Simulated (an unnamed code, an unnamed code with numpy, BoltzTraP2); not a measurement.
## Ag3SeCl (invented, antiperovskite type): Seebeck coefficient, 300 K against p-type doping, fitted and tested on a withheld row

System: Ag3SeCl (invented, antiperovskite type), 1 Cl, 1 Se and 3 Ag in the cell, space group Pm-3m. Cell as run: a = 4.928, b = 4.928, c = 4.928 Å, angles 90.0, 90.0, 90.0°, 5 atoms. From the study “Ag3SeCl (invented, antiperovskite type): band edges, effective masses and transport”.

Method: DFT PBEsol, scalar-relativistic, plane waves, PAW (unnamed code). Settings shared by all rows: cutoff 420 eV. Semilocal functionals usually give gaps that are too small, and light masses that are too light along with them. Spin–orbit coupling is left out, which can shift and split bands of the heavier elements. The structure was built on a prototype and is not known to exist; its stability against other structures was not tested.

Boltzmann transport in rigid bands with a constant relaxation time, without phonon drag. Mean of the diagonal.

Results; the value marked ? is withheld:

```csv
p-type doping (cm⁻³),"Seebeck coefficient, 300 K (μV/K)"
1.000e17,?
1.000e18,666.8
3.000e18,572.2
1.000e19,468.8
3.000e19,375.0
1.000e20,274.5
3.000e20,188.7
1.000e21,112.8
```

Fit the rows given and predict the Seebeck coefficient, 300 K at p-type doping = 1.000e17 cm⁻³.

**Law.** For a non-degenerate semiconductor the Seebeck coefficient moves by (k/e) ln 10 = 198 μV/K for each decade of carriers, a straight line in log10 n. Only rows with |S| over 200 μV/K (a picked bound, near the onset of degeneracy) and past any maximum of |S| are used. In symbols, S = c0 + c1 log10 n, with Seebeck coefficient, 300 K in μV/K.

**Fit.** Least squares on 5 rows: the means are 18.9908 for log10 n and 471.46 for the value; the sums about the means are Sxx = 2.50063 and Sxy = -490.998. So c1 = Sxy/Sxx = -196.35 and c0 = 471.46 − c1 × 18.9908 = 4200.29.

```csv
p-type doping (cm⁻³),log10 n,computed,fit,computed − fit
1.000e18,18,666.8,665.99,0.81
3.000e18,18.477,572.2,572.33,-0.13
1.000e19,19,468.8,469.64,-0.84
3.000e19,19.477,375.0,375.98,-0.98
1.000e20,20,274.5,273.29,1.21
```

The slope is -196 μV/K a decade, 99 % of the non-degenerate 198.

**Prediction.** At p-type doping = 1.000e17 cm⁻³, log10 n = 17, so the law predicts 862.34 μV/K. The computed value is 865.1 μV/K, 2.76 above the prediction (0.3 % of it). The row lies beyond the fitted rows, so this is an extrapolation. The miss is 3.2 times the rms residual of the fit, 0.87.

Wall times in the study that this comes from, which may hold more runs than are used here (unnamed code, PBEsol, Ag3SeCl, 5 atoms, cutoff 420 eV), all on 4 threads of Intel Xeon Platinum 8488C (Sapphire Rapids), shared host:

| run | k-mesh | dense mesh | runs | wall time |
| --- | --- | --- | --- | --- |
| SCF | 4×4×4 | – | 1 | 4.7 s |
| cell relaxation | 6×6×6 | – | 3 | 6.6 to 52 s each |
| SCF, dense-mesh levels and bands, from a saved state | 6×6×6 | 10×10×10 | 1 | 8.7 s |
| SCF and states at listed k-points, from a saved state | 6×6×6 | – | 1 | 14 s |

[Launcher and loader lines and one remark on files are left out of these logs.]

[Logs are printed without paths, hosts, clocks, repeated set-up lines and the standing remarks that a program may print on its own settings, such as how far it seeks lower states.]

[Hosts, paths, dates, database ids (printed as entryN), source tags and the programs' standing remarks are cut or masked in the printed files.]
